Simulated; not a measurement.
# Sc on Pb(110): change of the work function, part 2 of 3

Aim: the work function of Pb(110) at several coverages of Sc (longbridge site), and the dipole that each adsorbate carries.

Plane-wave DFT, PBE, built-in PAW.

So far, work function, upper face (eV): step 2 (the clean slab) 3.70; step 3 (21 atoms, coverage 0.25 ML, cell 2x2) 3.42.

**4. Adsorbate added, k-mesh 3×5×1, coverage 0.5 ML**

System of this step: Sc/Pb(110). The cell holds 22 atoms: 20 Pb and 2 Sc. Its edges and angles: a = 9.900 Å, b = 7.000 Å, c = 27.148 Å, α = 90.0°, β = 90.0°, γ = 90.0°. Vacuum lies along c.

Another coverage, to see how the dipoles act on each other as their distance changes.

The input, input.yaml:

```yaml
crystal:
  lattice:
    - [9.9, 0.0, 0.0]
    - [0.0, 7.0003571338, 0.0]
    - [0.0, 0.0, 27.1476717703]
  atoms:
    - { symbol: Pb, position: [0.0, 0.0, 0.331520142] }
    - { symbol: Pb, position: [0.25, 0.25, 0.3959856807] }
    - { symbol: Pb, position: [0.0, 0.0, 0.4606212658] }
    - { symbol: Pb, position: [0.25, 0.25, 0.5297099513] }
    - { symbol: Pb, position: [0.0, 0.0, 0.5870782542] }
    - { symbol: Pb, position: [0.0, 0.5, 0.331520142] }
    - { symbol: Pb, position: [0.25, 0.75, 0.3959856807] }
    - { symbol: Pb, position: [0.0, 0.5, 0.4606212658] }
    - { symbol: Pb, position: [0.25, 0.75, 0.5297099513] }
    - { symbol: Pb, position: [0.0, 0.5, 0.5870782542] }
    - { symbol: Pb, position: [0.5, 0.0, 0.331520142] }
    - { symbol: Pb, position: [0.75, 0.25, 0.3959856807] }
    - { symbol: Pb, position: [0.5, 0.0, 0.4606212658] }
    - { symbol: Pb, position: [0.75, 0.25, 0.5297099513] }
    - { symbol: Pb, position: [0.5, 0.0, 0.5870782542] }
    - { symbol: Pb, position: [0.5, 0.5, 0.331520142] }
    - { symbol: Pb, position: [0.75, 0.75, 0.3959856807] }
    - { symbol: Pb, position: [0.5, 0.5, 0.4606212658] }
    - { symbol: Pb, position: [0.75, 0.75, 0.5297099513] }
    - { symbol: Pb, position: [0.5, 0.5, 0.5870782542] }
    - { symbol: Sc, position: [0.25, 0.0, 0.668479858] }
    - { symbol: Sc, position: [0.75, 0.5, 0.668479858] }
kpoints:
  mp_grid: { grid: [3, 5, 1] }
hamiltonian:
  xc: pbe
scf:
  occupations: { method: fermi_dirac, width: 0.1 }
  convergence: { dr2_threshold: 1.0e-08 }
efield:
  axis: 3
  dipole_correction: true
  ramp_position: 0.97
  ramp_width: 0.06
relax:
  f_tol: 0.02
  max_steps: 60
  constraints: [{ sites: [0, 1, 5, 6, 10, 11, 15, 16] }]
output:
  bader: true
  dos: { projected: true, e_range: [-8, 4] }
  write_potential: true
  write_density: true
  volumetric_format: npy
```

Run with:

```
> dft run input.yaml --threads 4 --pin off --max-ram 12288MiB --backend cpu --events-out ev --progress --plain --runs-dir out
```

Elapsed: 18 min, on 4 threads of Arm Neoverse V1, shared host; peak memory 6.9 GiB; 71 min of CPU time.

Relaxation path:

```
step  energy less that of the first step (eV)  largest force component (eV/Å)
   1                                   0.0000                          1.2067
   2                                  -0.6051                          1.1110
   3                                  -1.0882                          0.8361
   4                                  -1.4514                          0.5889
   5                                  -1.7994                          0.4928
   6                                  -2.0666                          0.3212
   7                                  -2.2818                          0.2751
   8                                  -2.4551                          0.1533
   9                                  -2.5647                          0.1163
  10                                  -2.5505                          0.2597
  11                                  -2.5894                          0.0274
  12                                  -2.5942                          0.0509
  13                                  -2.5945                          0.0411
  14                                  -2.5953                          0.0058
```

Relaxation step 10 was tried and not accepted.

Forces are held to the 8 operations that the run works with; a distortion that breaks them can't arise in this run.

The atoms that moved most (Å):

```csv
atom,dx,dy,dz,length
Sc21,0.000,0.000,-1.587,1.587
Sc22,0.000,0.000,-1.587,1.587
Pb5,-0.680,0.000,0.600,0.907
Pb10,0.680,0.000,0.600,0.907
Pb15,0.680,0.000,0.600,0.907
Pb20,-0.680,0.000,0.600,0.907
Pb9,0.000,-0.072,-0.197,0.210
Pb14,0.000,-0.072,-0.197,0.210
```

Final coordinates:

```xyz
22
Lattice="9.9000 0.0000 0.0000 0.0000 7.0004 0.0000 0.0000 0.0000 27.1477" Properties=species:S:1:pos:R:3
Pb    0.0000    0.0000    9.0000
Pb    2.4750    1.7501   10.7501
Pb    0.0126    0.0000   12.5540
Pb    2.4750    1.8218   14.1833
Pb   -0.6804    0.0000   16.5383
Pb    0.0000    3.5002    9.0000
Pb    2.4750    5.2503   10.7501
Pb   -0.0126    3.5002   12.5540
Pb    2.4750    5.1786   14.1833
Pb    0.6804    3.5002   16.5383
Pb    4.9500    0.0000    9.0000
Pb    7.4250    1.7501   10.7501
Pb    4.9374    0.0000   12.5540
Pb    7.4250    1.6784   14.1833
Pb    5.6304    0.0000   16.5383
Pb    4.9500    3.5002    9.0000
Pb    7.4250    5.2503   10.7501
Pb    4.9626    3.5002   12.5540
Pb    7.4250    5.3219   14.1833
Pb    4.2696    3.5002   16.5383
Sc    2.4750    0.0000   16.5607
Sc    7.4250    3.5002   16.5607
```

Numbers from this step:

* energy at zero smearing: -242394.8591 eV
* work function, upper face: 3.566 eV
* work function, lower face: 3.643 eV
* dipole along the normal: 0.02947 e·Å
* step between the vacuum levels: -0.07696 eV

The density of states has structure finer than the step of the table below, so its rows give means over 0.25 eV, whole bins alone (the curve runs from -8 to 1.98 eV). Peaks (eV: height): -7.640: 45.6, -0.570: 44.3, 0.390: 56.9, 0.990: 46.7, 1.050: 39.1, 1.230: 40.9, 1.320: 60.2.

The density of states by energy, zero at the Fermi level; means over each step:

```csv
energy (eV),density of states (states/eV a cell)
-7.75,16.3
-7.50,16.0
-7.25,16.5
-7.00,14.7
-6.75,4.31
-6.50,0
-6.25,0
-6.00,0
-5.75,0
-5.50,0
-5.25,0
-5.00,0
-4.75,0
-4.50,0
-4.25,0
-4.00,0
-3.75,0.269
-3.50,2.31
-3.25,6.80
-3.00,8.58
-2.75,9.06
-2.50,18.3
-2.25,16.8
-2.00,19.6
-1.75,16.4
-1.50,12.6
-1.25,11.0
-1.00,15.2
-0.75,10.7
-0.50,14.8
-0.25,17.2
0.00,18.1
0.25,17.7
0.50,25.6
0.75,20.8
1.00,27.4
1.25,22.8
1.50,17.2
1.75,20.1
```

Projected DOS per atom over height of the atomic layer and energy from the Fermi level. Layers: Pb4 Pb4 Pb4 Pb4 Sc2Pb4 from below.

Ten even steps from '0' (0.00 states/eV) to '9' (2.16 states/eV), each cell a mean:
```
43325
32327
41329
42229
42125
22224
32223
22122
33333
24442
11221
01110
00000
00000
00000
00000
00000
00000
00000
23220
34332
32233
```
Columns: height of the atomic layer (Å) from 9 to 16.5 (not evenly spaced); rows upwards: energy from the Fermi level (eV) from -7.96 to 1.95.

The relaxation took 14 steps and lowered the energy by 2.6 eV; the largest force on the free atoms ends at 0.0058 eV/Å.

The covered face has 3.57 eV, -0.13 eV against the clean one; the bare back face has moved by -0.03 eV, a measure of how thin the slab is. The added atoms end 0.0 Å over the highest substrate atom on average, so this is no overlayer any more.

**5. The covered slab, k-mesh 6×9×1, coverage 1 ML**

System of this step: Sc/Pb(110). The cell holds 6 atoms: 5 Pb and 1 Sc. Cell: a = 4.950 Å, b = 3.500 Å, c = 27.148 Å, α = 90.0°, β = 90.0°, γ = 90.0°. Vacuum lies along c.

input.yaml, the sections that differ from step 4:

```yaml
crystal:
  lattice:
    - [4.95, 0.0, 0.0]
    - [0.0, 3.5001785669, 0.0]
    - [0.0, 0.0, 27.1476717703]
  atoms:
    - { symbol: Pb, position: [0.0, 0.0, 0.331520142] }
    - { symbol: Pb, position: [0.5, 0.5, 0.3959856807] }
    - { symbol: Pb, position: [0.0, 0.0, 0.4606212658] }
    - { symbol: Pb, position: [0.5, 0.5, 0.5297099513] }
    - { symbol: Pb, position: [0.0, 0.0, 0.5870782542] }
    - { symbol: Sc, position: [0.5, 0.0, 0.668479858] }
kpoints:
  mp_grid: { grid: [6, 9, 1] }
relax:
  f_tol: 0.02
  max_steps: 60
  constraints: [{ sites: [0, 1] }]
output:
  bader: true
  write_potential: true
  write_density: true
  volumetric_format: npy
# hamiltonian, scf, efield: as in step 4
```

The job ended after 73 s (4 threads; peak memory 0.96 GiB; 4.7 min of CPU time).

The steps of the relaxation:

| step | energy less that of the first step (eV) | largest force component (eV/Å) |
| --- | --- | --- |
| 1 | 0.0000 | 0.9066 |
| 2 | -0.2588 | 0.6441 |
| 3 | -0.3959 | 0.2316 |
| 4 | -0.4140 | 0.0817 |
| 5 | -0.4161 | 0.0180 |

Forces are held to the 4 operations that the run works with; a distortion that breaks them can't arise in this run.

The atoms that moved most (Å):

| atom | dx | dy | dz | length |
| --- | --- | --- | --- | --- |
| Sc6 | 0.000 | 0.000 | -0.550 | 0.550 |
| Pb5 | 0.000 | 0.000 | 0.206 | 0.206 |
| Pb4 | 0.000 | 0.000 | 0.134 | 0.134 |
| Pb3 | 0.000 | 0.000 | -0.027 | 0.027 |

Running mean over 1.75 Å of the planar mean; the ramp of the sawtooth is left out. The electron's electrostatic potential energy less the Fermi level by z:

z (Å), electron's electrostatic potential energy less the Fermi level (eV) and a bar from the least value:
```
        4       3.60 ##############################
        5       3.60 ##############################
        6       3.56 ##############################
        7       3.17 #############################
        8      -0.33 ##################
        9      -4.77 ####
       10      -5.47 ##
       11      -5.58 ##
       12      -5.56 ##
       13      -4.30 ######
       14      -4.39 ######
       15      -6.05 #
       16      -6.23 
       17      -6.19 
       18      -3.27 #########
       19       1.25 #######################
       20       2.82 ############################
       21       3.08 ############################
       22       3.12 #############################
       23       3.12 #############################
       24       3.12 #############################
```

The relaxation took 5 steps and lowered the energy by 0.42 eV; the largest force on the free atoms ends at 0.018 eV/Å.

The covered face has 3.12 eV, -0.57 eV against the clean one; the bare back face has moved by -0.07 eV, a measure of how thin the slab is.

**6. Work function against coverage**

This step: plane-wave DFT, PBE, built-in PAW; work function against coverage.

The runs are now put side by side.

Numbers from this step:

| Property | Result |
| --- | --- |
| work function of the clean face | 3.698 eV |
| largest change of the work function | -0.5746 eV |

Table of work function of the covered face by coverage:

| coverage (adsorbates/nm²) | work function of the covered face (eV) |
| --- | --- |
| 0.00 | 3.70 |
| 1.44 | 3.42 |
| 2.89 | 3.57 |
| 5.77 | 3.12 |

The dipole per adsorbate comes from the change of the cell's dipole. Coverage, by row:

```csv
coverage (1/nm²),coverage (ML),work function (eV),change (eV),"dipole per adsorbate, positive end outwards (debye)",mean height of the added atoms over the highest substrate atom (Å)
1.443,0.25,3.422,-0.2764,0.52,0.5837
2.886,0.5,3.566,-0.1324,0.095,0.02239
5.772,1,3.124,-0.5746,0.233,1.454
```

**7. The slab at 0.25 ML, atoms frozen**

This step: plane-wave DFT, PBE, built-in PAW.

System of this step: Sc/Pb(110). The cell holds 21 atoms: 20 Pb and 1 Sc. Cell: a = 9.900 Å, b = 7.000 Å, c = 27.148 Å, α = 90.0°, β = 90.0°, γ = 90.0°. Vacuum lies along c.

To see where the charge goes, the covered slab, the bare substrate and the adsorbate layer are each run at the same frozen positions and on the same grid.

The input, input.yaml:

```yaml
crystal:
  lattice:
    - [9.9, 0.0, 0.0]
    - [0.0, 7.0003571338, 0.0]
    - [0.0, 0.0, 27.1476717703]
  atoms:
    - { symbol: Pb, position: [0.0, 0.0, 0.331520142] }
    - { symbol: Pb, position: [0.25, 0.25, 0.3959856807] }
    - { symbol: Pb, position: [-0.0077130493, 0.0, 0.4596371083] }
    - { symbol: Pb, position: [0.25, 0.2534871261, 0.521733388] }
    - { symbol: Pb, position: [-0.0373647838, 0.0, 0.5900700902] }
    - { symbol: Pb, position: [0.0, 0.5, 0.331520142] }
    - { symbol: Pb, position: [0.25, 0.75, 0.3959856807] }
    - { symbol: Pb, position: [-0.0019484006, 0.5, 0.4615631732] }
    - { symbol: Pb, position: [0.25, 0.7465128739, 0.521733388] }
    - { symbol: Pb, position: [0.0242009283, 0.5, 0.5896075787] }
    - { symbol: Pb, position: [0.5, 0.0, 0.331520142] }
    - { symbol: Pb, position: [0.75, 0.25, 0.3959856807] }
    - { symbol: Pb, position: [0.5077130493, 0.0, 0.4596371083] }
    - { symbol: Pb, position: [0.75, 0.261416519, 0.5306725887] }
    - { symbol: Pb, position: [0.5373647838, 0.0, 0.5900700902] }
    - { symbol: Pb, position: [0.5, 0.5, 0.331520142] }
    - { symbol: Pb, position: [0.75, 0.75, 0.3959856807] }
    - { symbol: Pb, position: [0.5019484006, 0.5, 0.4615631732] }
    - { symbol: Pb, position: [0.75, 0.738583481, 0.5306725887] }
    - { symbol: Pb, position: [0.4757990717, 0.5, 0.5896075787] }
    - { symbol: Sc, position: [0.25, 0.0, 0.6115726111] }
kpoints:
  mp_grid: { grid: [3, 5, 1] }
hamiltonian:
  xc: pbe
scf:
  occupations: { method: fermi_dirac, width: 0.1 }
  convergence: { dr2_threshold: 1.0e-08 }
efield:
  axis: 3
  dipole_correction: true
  ramp_position: 0.97
  ramp_width: 0.06
output:
  write_potential: true
  write_density: true
  volumetric_format: npy
```

It took 1.8 min on 4 threads; peak memory 6.3 GiB.

This step gave:

```
energy at zero smearing        : -240259.8592 eV
work function, upper face      : 3.422 eV
work function, lower face      : 3.678 eV
dipole along the normal        : 0.09796 e·Å
step between the vacuum levels : -0.2558 eV
```

The work function of the upper face is 3.42 eV.

**8. The substrate of the 0.25 ML cell alone**

System of this step: Sc/Pb(110), substrate alone, atoms held. The cell holds 20 atoms: 20 Pb. Cell: a = 9.900 Å, b = 7.000 Å, c = 27.148 Å, α = 90.0°, β = 90.0°, γ = 90.0°. Vacuum lies along c.

The second part, atoms unmoved.

Changes to input.yaml since step 7:

```diff
@@ -26,3 +26,2 @@
     - { symbol: Pb, position: [0.4757990717, 0.5, 0.5896075787] }
-    - { symbol: Sc, position: [0.25, 0.0, 0.6115726111] }
 kpoints:
```

Run time: 94 s. Hardware: 4 threads; peak memory 6 GiB; 6.2 min of CPU time.

Numbers from this step:

```yaml
energy_at_zero_smearing: -238124.9338 eV
work_function_upper_face: 3.660 eV
dipole_along_the_normal: -4.48e-4 e·Å
```

The work function of the upper face is 3.66 eV.

**9. The adsorbate layer of the 0.25 ML cell alone**

System of this step: Sc/Pb(110), adsorbate layer alone, atoms held. The cell holds 1 atom: 1 Sc. Cell: a = 9.900 Å, b = 7.000 Å, c = 27.148 Å, α = 90.0°, β = 90.0°, γ = 90.0°. Vacuum lies along c.

The third part; a free layer of atoms may carry a moment, so spin is on.

input.yaml, the sections that differ from step 8:

```yaml
crystal:
  lattice:
    - [9.9, 0.0, 0.0]
    - [0.0, 7.0003571338, 0.0]
    - [0.0, 0.0, 27.1476717703]
  atoms:
    - { symbol: Sc, position: [0.25, 0.0, 0.6115726111], spin: 1.0 }
magnetization:
  spin_polarized: true
# kpoints, hamiltonian, scf, efield, output: as in step 8
```

The job ended after 57 s (4 threads; peak memory 1.9 GiB).

Numbers from this step:

```
energy at zero smearing   : -2131.6403 eV
total moment              : 1.095 μB
site moments              : 1.095 μB
work function, upper face : 3.643 eV
dipole along the normal   : -1.64e-6 e·Å
```

Site moment by atom:

```
atom  site moment (μB)
 Sc1              1.09
```

The free layer carries a moment of 1.1 μB a cell.

**10. Where the charge went at 0.25 ML**

This step: plane-wave DFT, PBE, built-in PAW; density difference on adsorption.

The densities of the parts are taken from that of the whole and averaged over planes; the first moment of what is left gives the step in the potential.

Numbers from this step:

```yaml
largest_charge_moved: 0.002049 e/Å²
potential_step_from_the_moved_charge: -0.2569 eV
```

[end of part 2 of 3]

[Logs are printed without paths, hosts, clocks, repeated set-up lines and the standing remarks that a program may print on its own settings, such as how far it seeks lower states.]

[Hosts, paths, dates, database ids (printed as entryN), source tags and the programs' standing remarks are cut or masked in the printed files.]

[Maps of the electrostatic potential energy from the program leave out the sawtooth potential of an applied field or a dipole correction, so their vacuum need not be flat; planar profiles and work functions include it.]

[The density of states shown here was stored with 400 of the rows of the run's finer table, so its peaks can read low, often by over a quarter, or be missed, and its means over a window can be off by a tenth or more.]
